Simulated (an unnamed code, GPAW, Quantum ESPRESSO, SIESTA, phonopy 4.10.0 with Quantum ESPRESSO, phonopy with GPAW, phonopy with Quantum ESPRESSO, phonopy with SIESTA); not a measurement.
**SrInH3 (Pm-3m): frozen phonons in the unit cell**

Is this structure of SrInH3 (Pm-3m) stable at the zone centre, and do the programs agree?

Main program and level: Quantum ESPRESSO 7.5; DFT LDA, plane waves, GBRV ultrasoft pseudopotentials (first level).

The structure was built from a prototype and need not be the compound's stable phase.

## 1. The structure

The structure is cubic, space group Pm-3m (No. 221). The conventional cell has a = 4.724 Å, b = 4.724 Å, c = 4.724 Å, α = 90.00°, β = 90.00°, γ = 90.00°. Sr has 6 H at 2.36 Å nearest. Nearest to In lie 12 H at 3.34 Å. Nearest to H lie 2 Sr at 2.36 Å. Farther neighbours are not listed.

## 2. A probe with smearing

A cheap run with smearing and empty bands tells whether the crystal has a gap, which sets the smearing width and the k meshes later on.

This step: DFT LDA, scalar-relativistic, plane waves, PAW; PAW set soft_1 (unnamed code).

Contents of input.yaml:

```yaml
crystal:
  lattice:
    - [4.72356, 0.0, 0.0]
    - [0.0, 4.72356, 0.0]
    - [0.0, 0.0, 4.72356]
  atoms:
    - { symbol: Sr, position: [0.5, 0.5, 0.5] }
    - { symbol: In, position: [0.0, 0.0, 0.0] }
    - { symbol: H, position: [0.0, 0.5, 0.5] }
    - { symbol: H, position: [0.5, 0.5, 0.0] }
    - { symbol: H, position: [0.5, 0.0, 0.5] }
kpoints:
  mp_grid: { grid: [4, 4, 4] }
hamiltonian:
  xc: lda
  pseudopotentials: { kind: paw, paw: { folder: soft_1 }, xc_functional: pbe }
scf:
  occupations: { method: gaussian, width: 0.1 }
output:
  forces: true
  stress: true
  eigenvalues: true
```

On the command line:

```
> dft run input.yaml --threads 4 --pin off --max-ram 9216MiB --backend cpu --events-out ev --progress --plain --runs-dir out
```

Numbers of over 12 decimals in the logs are rounded to 6 here.

Output:

```text
Engine: dft, aarch64-unknown-linux-gnu
Pseudopotentials: kind: paw
Pseudopotential: Sr, paw, valence charge 10, recommended cutoff 420 eV (normal), soft_1/Sr.paw
Pseudopotential: In, paw, valence charge 13, recommended cutoff 420 eV (normal), soft_1/In.paw
Pseudopotential: H, paw, valence charge 1, recommended cutoff 420 eV (normal), soft_1/H.paw
Functional definition: SPW92
  exchange = slater_x
  correlation = pw_c
Crystal: 5 atoms, lattice volume = 105.392 Å³
Basis set: ecut = 420 eV, 2103 PW (Γ)
Bands: 18, of which v1, the nominal top of the filled ones, is band 13 counted from 1 (12 counted from 0)
Symmetry: 48 space group operations
Space group: Pm-3m (ITA 221), of the structure as read, at distance tolerance 4.7e-5 Å
k-points: 10 of 64
Non-local potential: Sr, projectors of the file, l = 0: 3, l = 1: 2, l = 2: 2
Non-local potential: In, projectors of the file, l = 0: 2, l = 1: 2, l = 2: 2, l = 3: 1
[...]
--- Forces (eV/Å), atoms counted from 1 ---
  atom   1  Sr    -0.00000000     0.00000000     0.00000000
  atom   2  In    -0.00000000     0.00000000     0.00000000
  atom   3  H      0.00000000    -0.00000000    -0.00000000
  atom   4  H      0.00000000    -0.00000000     0.00000000
  atom   5  H      0.00000000    -0.00000000    -0.00000000
  max |Σ_I F_I| component: 1.20e-30 eV/Å
--- Stress (GPa, compression-positive) ---
       -2.995681      -0.000000       0.000000
        0.000000      -2.995681       0.000000
        0.000000       0.000000      -2.995681
  P = ⅓ Tr σ = -2.9957 GPa (-29.957 kbar)
--- Band table (eV; the first three rows and the last of 10) ---
  k-point 0: bands = [... 9 lower, -2.5189, 1.5543, 1.5543, 2.5461, 5.5392, 5.5392, 5.5392, 8.8774, ... 1 higher]
  k-point 1: bands = [... 9 lower, -2.1221, 0.9827, 1.6155, 2.5084, 5.5065, 5.5065, 6.3146, 8.9623, ... 1 higher]
  k-point 2: bands = [... 9 lower, -1.4125, -0.1563, 1.6797, 3.1316, 5.4588, 5.4588, 6.8667, 9.0289, ... 1 higher]
  k-point 9: bands = [... 9 lower, -0.3537, 2.3418, 2.3418, 2.3418, 3.4119, 3.4119, 3.4119, 8.0116, ... 1 higher]
[key lines of the parts left out:]
SCF converged after 8 iterations
Free energy (F): -8947.803347 eV
Fermi energy:    3.271747 eV
```

It took 0.56 s on 4 threads of Arm Neoverse V1, shared host; peak memory 0.32 GiB; 1.7 s of CPU time.

Worked out from the results:

```
pressure          : -2.996 GPa
volume per atom   : 21.08 Å³
gap on the k-mesh : 0.2804 eV
```

A gap of 0.28 eV on this mesh is too small to trust, so smearing is kept; the start stands at -3.0 GPa.

## 3. The level's own cell, Quantum ESPRESSO LDA

A level has its own equilibrium cell, which is sought here; levels that aren't relaxed below take the first one's cell. Plane waves with GBRV ultrasoft potentials: the basis doesn't move with the atoms and converges with the cutoff.

This step: DFT LDA, plane waves, GBRV ultrasoft pseudopotentials (Quantum ESPRESSO 7.5).

Contents of relax.py:

```python
import os
import numpy as np
from ase.io import read, write
from ase.calculators.espresso import Espresso, EspressoProfile
from ase.constraints import FixSymmetry
from ase.optimize import BFGS
from ase.filters import FrechetCellFilter

def calculator(label):
    return Espresso(profile=EspressoProfile(command='mpirun -n 4 pw.x -nk 4', pseudo_dir=os.path.abspath('pseudo')), directory=label,
                    pseudopotentials={'Sr': 'Sr.upf', 'In': 'In.upf', 'H': 'H.upf'}, kpts=(6, 6, 6),
                    input_data=dict(ecutwfc=54.0, ecutrho=324.0, occupations='smearing', smearing='gaussian', degauss=0.002, conv_thr=1e-10,
                                    mixing_beta=0.7, electron_maxstep=200, tprnfor=True, tstress=True, disk_io='none'))

atoms = read('POSCAR')
atoms.set_constraint(FixSymmetry(atoms, symprec=1e-3))
atoms.calc = calculator('relax')
opt = BFGS(FrechetCellFilter(atoms), trajectory='relax.traj')
if not opt.run(fmax=0.002, steps=80):
    raise RuntimeError('relaxation not converged')
print('cell', atoms.cell.cellpar().round(4), 'volume per atom', round(atoms.get_volume() / len(atoms), 4))
```

Contents of POSCAR:

```
Sr In H 
 1.0000000000000000
     4.7235600000000000    0.0000000000000000    0.0000000000000000
     0.0000000000000000    4.7235600000000000    0.0000000000000000
     0.0000000000000000    0.0000000000000000    4.7235600000000000
 Sr  In  H  
   1   1   3
Direct
  0.5000000000000000  0.5000000000000000  0.5000000000000000
  0.0000000000000000  0.0000000000000000  0.0000000000000000
  0.0000000000000000  0.5000000000000000  0.5000000000000000
  0.5000000000000000  0.5000000000000000  0.0000000000000000
  0.5000000000000000  0.0000000000000000  0.5000000000000000
```

On the command line:

```
> python relax.py
```

Output:

```text
[clock times left out]
Step          Energy          fmax
BFGS:    0    -2812.635988        0.400652
BFGS:    1    -2812.642779        0.392606
BFGS:    2    -2812.791213        0.102208
BFGS:    3    -2812.799270        0.022646
BFGS:    4    -2812.799807        0.000678
cell [ 4.4812  4.4812  4.4812 90.     90.     90.    ] volume per atom 17.9977
```

Relaxation path:

```csv
step,energy less that of the first step (eV),volume (Å³)
1,0.0000,105.39
2,-0.0068,105.03
3,-0.1552,93.15
4,-0.1633,89.30
5,-0.1638,89.99
```

```csv
"conventional cell, symmetrised",before,after,change
a (Å),4.724,4.481,-5.1 %
b (Å),4.724,4.481,-5.1 %
c (Å),4.724,4.481,-5.1 %
volume (Å³/atom),21.08,18.00,-14.6 %
```

The relaxed structure:

```xyz
5
Lattice="4.4812 0.0000 0.0000 0.0000 4.4812 0.0000 0.0000 0.0000 4.4812" Properties=species:S:1:pos:R:3 pbc="T T T"
Sr    2.2406    2.2406    2.2406
In    0.0000    0.0000    0.0000
H     0.0000    2.2406    2.2406
H     2.2406    2.2406    0.0000
H     2.2406    0.0000    2.2406
```

Worked out from the results:

- volume per atom: 18.00 Å³

The cutoff is raised for this step, since the stress converges more slowly than the forces and a low one would shrink the cell.

## 4. Forces on displaced atoms, Quantum ESPRESSO LDA (own cell)

At the zone centre all cells move alike, so single atoms of the unit cell are moved, by 0.03 Å along the few directions that symmetry leaves unlike.

Contents of forces.py:

```python
import os
import numpy as np
from ase.io import read, write
from ase.calculators.espresso import Espresso, EspressoProfile
from glob import glob

def calculator(label):
    return Espresso(profile=EspressoProfile(command='mpirun -n 4 pw.x -nk 4', pseudo_dir=os.path.abspath('pseudo')), directory=label,
                    pseudopotentials={'Sr': 'Sr.upf', 'In': 'In.upf', 'H': 'H.upf'}, kpts=(6, 6, 6),
                    input_data=dict(ecutwfc=40.0, ecutrho=240.0, occupations='smearing', smearing='gaussian', degauss=0.002, conv_thr=1e-10,
                                    mixing_beta=0.7, electron_maxstep=200, tprnfor=True, tstress=False, disk_io='none'))

forces = []
for name in sorted(glob('POSCAR-*')):
    atoms = read(name, format='vasp')
    atoms.calc = calculator(name.replace('POSCAR', 'disp'))
    forces.append(atoms.get_forces())
    print(name, 'energy', round(atoms.get_potential_energy(), 6), 'eV  largest force', round(float(abs(forces[-1]).max()), 5), 'eV/A', flush=True)
np.save('forces.npy', np.array(forces))
```

Contents of POSCAR:

```
Sr In H 
 1.0000000000000000
     4.4812103000000016    0.0000000000000000    0.0000000000000000
     0.0000000000000000    4.4812103000000016    0.0000000000000000
     0.0000000000000000    0.0000000000000000    4.4812103000000016
 Sr  In  H  
   1   1   3
Direct
  0.4999999999999999  0.4999999999999999  0.4999999999999999
  0.0000000000000000  0.0000000000000000  0.0000000000000000
  0.0000000000000000  0.4999999999999999  0.4999999999999999
  0.4999999999999999  0.4999999999999999  0.0000000000000000
  0.4999999999999999  0.0000000000000000  0.4999999999999999
```

Contents of displace.py:

```python
import phonopy
from phonopy.interface.calculator import read_crystal_structure, write_supercells_with_displacements

cell, info = read_crystal_structure('POSCAR', interface_mode='vasp')
ph = phonopy.Phonopy(cell, supercell_matrix=[1, 1, 1], primitive_matrix='P')
ph.generate_displacements(distance=0.03)
write_supercells_with_displacements('vasp', ph.supercell, ph.supercells_with_displacements)
ph.save('phonopy_disp.yaml')
print(len(ph.supercells_with_displacements), 'displaced supercells of', len(ph.supercell), 'atoms')
```

On the command line:

```
> python displace.py
> python forces.py
```

Output:

```text
POSCAR-001 energy -2812.745294 eV  largest force 0.21221 eV/A
POSCAR-002 energy -2812.748732 eV  largest force 0.02965 eV/A
POSCAR-003 energy -2812.747196 eV  largest force 0.15038 eV/A
```

The largest force components lie between 0.030 and 0.21 eV/Å. The forces are taken at 40 Ry, well under the cutoff of the relaxation, so they carry a larger basis error.

## 5. From forces to phonons, Quantum ESPRESSO LDA (own cell)

Forces over shifts give the constants, symmetry fills in the rest, and the drift of the forces is removed so that the acoustic modes vanish at Γ.

Contents of phonons.py:

```python
import numpy as np
import phonopy

ph = phonopy.load('phonopy_disp.yaml', produce_fc=False, is_nac=False)
f = np.load('forces.npy')
ph.forces = f - f.mean(axis=1, keepdims=True)
ph.produce_force_constants()
ph.symmetrize_force_constants()
ph.run_qpoints([[0, 0, 0]])
print('THz', np.round(ph.qpoints.frequencies[0], 3))
ph.set_irreps([0, 0, 0], degeneracy_tolerance=0.05)
ph.show_irreps()
```

On the command line:

```
> python phonons.py
```

Output:

```text
THz [-16.486 -16.486 -16.486 -13.748 -13.748 -13.748  -0.     -0.      0.
   2.034   2.034   2.034  41.682  41.682  41.682]

-------------------------------
  Irreducible representations
-------------------------------
q-point: [0. 0. 0.]
Point group: m-3m
Point group at q-point: m-3m

Original rotation matrices:

     1         2         3         4         5         6
 --------  --------  --------  --------  --------  --------
  1  0  0  -1  0  0   0 -1  0   0  1  0  -1  0  0   1  0  0
  0  1  0   0 -1  0   1  0  0  -1  0  0   0 -1  0   0  1  0
  0  0  1   0  0 -1   0  0  1   0  0 -1   0  0  1   0  0 -1

     7         8         9        10        11        12
 --------  --------  --------  --------  --------  --------
  0  1  0   0 -1  0   1  0  0  -1  0  0   0 -1  0   0  1  0
 -1  0  0   1  0  0   0 -1  0   0  1  0  -1  0  0   1  0  0
  0  0  1   0  0 -1   0  0 -1   0  0  1   0  0 -1   0  0  1

    13        14        15        16        17        18
 --------  --------  --------  --------  --------  --------
 -1  0  0   1  0  0   0  1  0   0 -1  0   0  0  1   0  0 -1
  0  1  0   0 -1  0   1  0  0  -1  0  0   1  0  0  -1  0  0
  0  0 -1   0  0  1   0  0 -1   0  0  1   0  1  0   0 -1  0

    19        20        21        22        23        24
 --------  --------  --------  --------  --------  --------
  0  0  1   0  0 -1   0  0  1   0  0 -1   0  0  1   0  0 -1
  0 -1  0   0  1  0  -1  0  0   1  0  0   0  1  0   0 -1  0
  1  0  0  -1  0  0   0 -1  0   0  1  0  -1  0  0   1  0  0

    25        26        27        28        29        30
 --------  --------  --------  --------  --------  --------
  0  0 -1   0  0  1   0  0 -1   0  0  1   0  0 -1   0  0  1
  1  0  0  -1  0  0   0 -1  0   0  1  0  -1  0  0   1  0  0
  0 -1  0   0  1  0  -1  0  0   1  0  0   0  1  0   0 -1  0

    31        32        33        34        35        36
 --------  --------  --------  --------  --------  --------
  0  0 -1   0  0  1   0  1  0   0 -1  0   1  0  0  -1  0  0
[...]
37        38        39        40        41        42
 --------  --------  --------  --------  --------  --------
[...]
43        44        45        46        47        48
 --------  --------  --------  --------  --------  --------
[...]
Transformation matrix:

 1.000  0.000  0.000
 0.000  1.000  0.000
 0.000  0.000  1.000

Rotation matrices after transformation matrix:

     E         i        C4        S4       C4^2       sgh
 --------  --------  --------  --------  --------  --------
[...]
C4        S4       C4^2       sgh       C2        sgd
 --------  --------  --------  --------  --------  --------
[...]
C4^2       sgh       C2        sgd       C3        S6
 --------  --------  --------  --------  --------  --------
[...]
C2        sgd       C3        S6        C4        S4
 --------  --------  --------  --------  --------  --------
[...]
C3        S6        C2        sgd       C3        S6
 --------  --------  --------  --------  --------  --------
[...]
C4        S4        C3        S6        C4        S4
 --------  --------  --------  --------  --------  --------
[...]
0  1  0   0 -1  0   0  0  1   0  0 -1   0  0  1   0  0 -1
  1  0  0  -1  0  0   1  0  0  -1  0  0   0 -1  0   0  1  0

    C3        S6        C2        sgd       C3        S6
 --------  --------  --------  --------  --------  --------
  0 -1  0   0  1  0  -1  0  0   1  0  0   0 -1  0   0  1  0
  0  0  1   0  0 -1   0  0  1   0  0 -1   0  0 -1   0  0  1
 -1  0  0   1  0  0   0  1  0   0 -1  0   1  0  0  -1  0  0

    C2        sgd       C3        S6        C4        S4
 --------  --------  --------  --------  --------  --------
 -1  0  0   1  0  0   0  1  0   0 -1  0   1  0  0  -1  0  0
  0  0 -1   0  0  1   0  0 -1   0  0  1   0  0 -1   0  0  1
  0 -1  0   0  1  0  -1  0  0   1  0  0   0  1  0   0 -1  0

Character table:

  1 ( -16.486): T1u
    ( 3,   0.0) ( 3, 180.0) ( 1,   0.0) ( 1, 180.0) ( 1, 180.0) ( 1,   0.0)
    ( 1,   0.0) ( 1, 180.0) ( 1, 180.0) ( 1,   0.0) ( 1, 180.0) ( 1,   0.0)
    ( 1, 180.0) ( 1,   0.0) ( 1, 180.0) ( 1,   0.0) ( 0,   0.0) ( 0,   0.0)
    ( 1, 180.0) ( 1,   0.0) ( 0,   0.0) ( 0,   0.0) ( 1,   0.0) ( 1, 180.0)
    ( 0,   0.0) ( 0,   0.0) ( 1, 180.0) ( 1,   0.0) ( 0,   0.0) ( 0,   0.0)
    ( 1,   0.0) ( 1, 180.0) ( 0,   0.0) ( 0,   0.0) ( 1,   0.0) ( 1, 180.0)
    ( 0,   0.0) ( 0,   0.0) ( 1, 180.0) ( 1,   0.0) ( 0,   0.0) ( 0,   0.0)
    ( 1, 180.0) ( 1,   0.0) ( 0,   0.0) ( 0,   0.0) ( 1,   0.0) ( 1, 180.0)

  4 ( -13.748): T2u
    ( 3,   0.0) ( 3, 180.0) ( 1, 180.0) ( 1,   0.0) ( 1, 180.0) ( 1,   0.0)
    ( 1, 180.0) ( 1,   0.0) ( 1, 180.0) ( 1,   0.0) ( 1,   0.0) ( 1, 180.0)
    ( 1, 180.0) ( 1,   0.0) ( 1,   0.0) ( 1, 180.0) ( 0,   0.0) ( 0,   0.0)
    ( 1,   0.0) ( 1, 180.0) ( 0,   0.0) ( 0,   0.0) ( 1, 180.0) ( 1,   0.0)
    ( 0,   0.0) ( 0,   0.0) ( 1,   0.0) ( 1, 180.0) ( 0,   0.0) ( 0,   0.0)
    ( 1, 180.0) ( 1,   0.0) ( 0,   0.0) ( 0,   0.0) ( 1, 180.0) ( 1,   0.0)
    ( 0,   0.0) ( 0,   0.0) ( 1,   0.0) ( 1, 180.0) ( 0,   0.0) ( 0,   0.0)
    ( 1,   0.0) ( 1, 180.0) ( 0,   0.0) ( 0,   0.0) ( 1, 180.0) ( 1,   0.0)

  7 (  -0.000): T1u
[...]
10 (   2.034): T1u
[...]
13 (  41.682): T1u
    ( 3,   0.0) ( 3, 180.0) ( 1,   0.0) ( 1, 180.0) ( 1, 180.0) ( 1,   0.0)
    ( 1,   0.0) ( 1, 180.0) ( 1, 180.0) ( 1,   0.0) ( 1, 180.0) ( 1,   0.0)
    ( 1, 180.0) ( 1,   0.0) ( 1, 180.0) ( 1,   0.0) ( 0,   0.0) ( 0,   0.0)
    ( 1, 180.0) ( 1,   0.0) ( 0,   0.0) ( 0,   0.0) ( 1,   0.0) ( 1, 180.0)
    ( 0,   0.0) ( 0,   0.0) ( 1, 180.0) ( 1,   0.0) ( 0,   0.0) ( 0,   0.0)
    ( 1,   0.0) ( 1, 180.0) ( 0,   0.0) ( 0,   0.0) ( 1,   0.0) ( 1, 180.0)
    ( 0,   0.0) ( 0,   0.0) ( 1, 180.0) ( 1,   0.0) ( 0,   0.0) ( 0,   0.0)
    ( 1, 180.0) ( 1,   0.0) ( 0,   0.0) ( 0,   0.0) ( 1,   0.0) ( 1, 180.0)
```

Numbers from this step:

| Property | Result |
| --- | --- |
| highest optical zone-centre mode (no LO-TO term) | 1390 cm⁻¹ |
| lowest optical zone-centre mode | -549.9 cm⁻¹ |

No LO-TO term; unit eigenvectors of the mass-weighted matrix. The modes at Γ (shares of kinetic energy by element, %) (negative means imaginary):

```csv
mode,frequency (cm⁻¹),symmetry,Sr %,In %,H %
1,-549.9,T1u,0,1,99
2,-549.9,T1u,0,1,99
3,-549.9,T1u,0,1,99
4,-458.6,T2u,0,0,100
5,-458.6,T2u,0,0,100
6,-458.6,T2u,0,0,100
7,0.0,T1u,43,56,1
8,0.0,T1u,43,56,1
9,0.0,T1u,43,56,1
10,67.8,T1u,56,43,1
11,67.8,T1u,56,43,1
12,67.8,T1u,56,43,1
13,1390.4,T1u,1,0,99
14,1390.4,T1u,1,0,99
15,1390.4,T1u,1,0,99
```

Displacements in mode 3 (-549.9 cm⁻¹), the largest set to 1:
```
Sr1 -0.01  0.00  0.00
In2 -0.01  0.00  0.00
H3   0.01  0.00 -0.01
H4   1.00  0.00  0.00
H5   1.00  0.00 -0.01
```

Displacements in mode 6 (-458.6 cm⁻¹), the largest set to 1:
```
Sr1  0.00  0.00  0.00
In2  0.00  0.00  0.00
H3   0.00  0.15 -0.08
H4   1.00 -0.15  0.00
H5  -1.00  0.00  0.08
```

The lowest optical mode at Γ is imaginary, 550i cm⁻¹.

## 6. Relaxing the cell, SIESTA LDA DZP

A level has its own equilibrium cell, which is sought here; levels that aren't relaxed below take the first one's cell. Strictly confined atomic orbitals (DZP) keep the basis small; forces then carry an error of the basis and a ripple from the real-space grid.

This step: DFT LDA, numerical atomic orbitals (DZP), PseudoDojo norm-conserving pseudopotentials converted to PSML (SIESTA 5.4.2).

Contents of relax.py:

```python
import os
import numpy as np
from ase.io import read, write
from ase.units import Rydberg
from ase.calculators.siesta import Siesta
from ase.calculators.siesta.parameters import Species
from ase.constraints import FixSymmetry
from ase.optimize import BFGS
from ase.filters import FrechetCellFilter

def calculator(label):
    return Siesta(label='siesta', directory=label, command='mpirun -n 4 siesta < PREFIX.fdf > PREFIX.out', xc='PW92', basis_set='DZP',
                  energy_shift=0.02 * Rydberg, mesh_cutoff=800 * Rydberg, spin='non-polarized', pseudo_path=os.path.abspath('pseudo'), symlink_pseudos=True,
                  species=[Species(symbol=e, basis_set='DZP', pseudopotential=e + '.psml') for e in ['Sr', 'In', 'H']],
                  fdf_arguments={'kgrid.MonkhorstPack': ['8 0 0 0.0', '0 8 0 0.0', '0 0 8 0.0'], 'SCF.DM.Tolerance': 1e-6, 'MaxSCFIterations': 200, 'SCF.MustConverge': True,
                                 'ElectronicTemperature': '0.01 eV', 'SCF.Mixer.Weight': 0.2, 'SCF.Mixer.History': 8, 'Diag.ParallelOverK': True,
                                 'Grid.CellSampling': ['0.5 0.5 0.0', '0.5 0.0 0.5', '0.0 0.5 0.5']})

atoms = read('POSCAR')
atoms.set_constraint(FixSymmetry(atoms, symprec=1e-3))
atoms.calc = calculator('relax')
opt = BFGS(FrechetCellFilter(atoms), trajectory='relax.traj')
if not opt.run(fmax=0.002, steps=80):
    raise RuntimeError('relaxation not converged')
print('cell', atoms.cell.cellpar().round(4), 'volume per atom', round(atoms.get_volume() / len(atoms), 4))
```

POSCAR is that of step 4.

On the command line:

```
> python relax.py
```

Output:

```text
[clock times left out]
Step          Energy          fmax
BFGS:    0    -2777.580717        0.152325
BFGS:    1    -2777.581696        0.148101
BFGS:    2    -2777.597111        0.014302
BFGS:    3    -2777.597255        0.000345
cell [ 4.546  4.546  4.546 90.    90.    90.   ] volume per atom 18.7895
```

Hardware: 4 MPI ranks.

Step by step:

```csv
step,energy less that of the first step (eV),volume (Å³)
1,0.0000,89.99
2,-0.0010,90.11
3,-0.0164,94.33
4,-0.0165,93.95
```

```csv
"conventional cell, symmetrised",before,after,change
a (Å),4.481,4.546,+1.4 %
b (Å),4.481,4.546,+1.4 %
c (Å),4.481,4.546,+1.4 %
volume (Å³/atom),18.00,18.79,+4.4 %
```

Final coordinates:

```
CELL_PARAMETERS angstrom
4.54599 0.00000 0.00000
0.00000 4.54599 0.00000
0.00000 0.00000 4.54599
ATOMIC_POSITIONS crystal
Sr 0.50000 0.50000 0.50000
In 0.00000 0.00000 0.00000
H 0.00000 0.50000 0.50000
H 0.50000 0.50000 0.00000
H 0.50000 0.00000 0.50000
```

Numbers from this step:

```
volume per atom : 18.79 Å³
```

Its volume is 4.4 % above that of the first level, more than one functional should allow: the basis or the potentials of one of the two are at fault.

(Part 1 of 2 ends here.)

[Host names and launcher messages were left out of these logs when they were recorded.]

[Logs are printed without paths, hosts, clocks, repeated set-up lines and the standing remarks that a program may print on its own settings, such as how far it seeks lower states.]

[Hosts, paths, dates, database ids (printed as entryN), source tags and the programs' standing remarks are cut or masked in the printed files.]
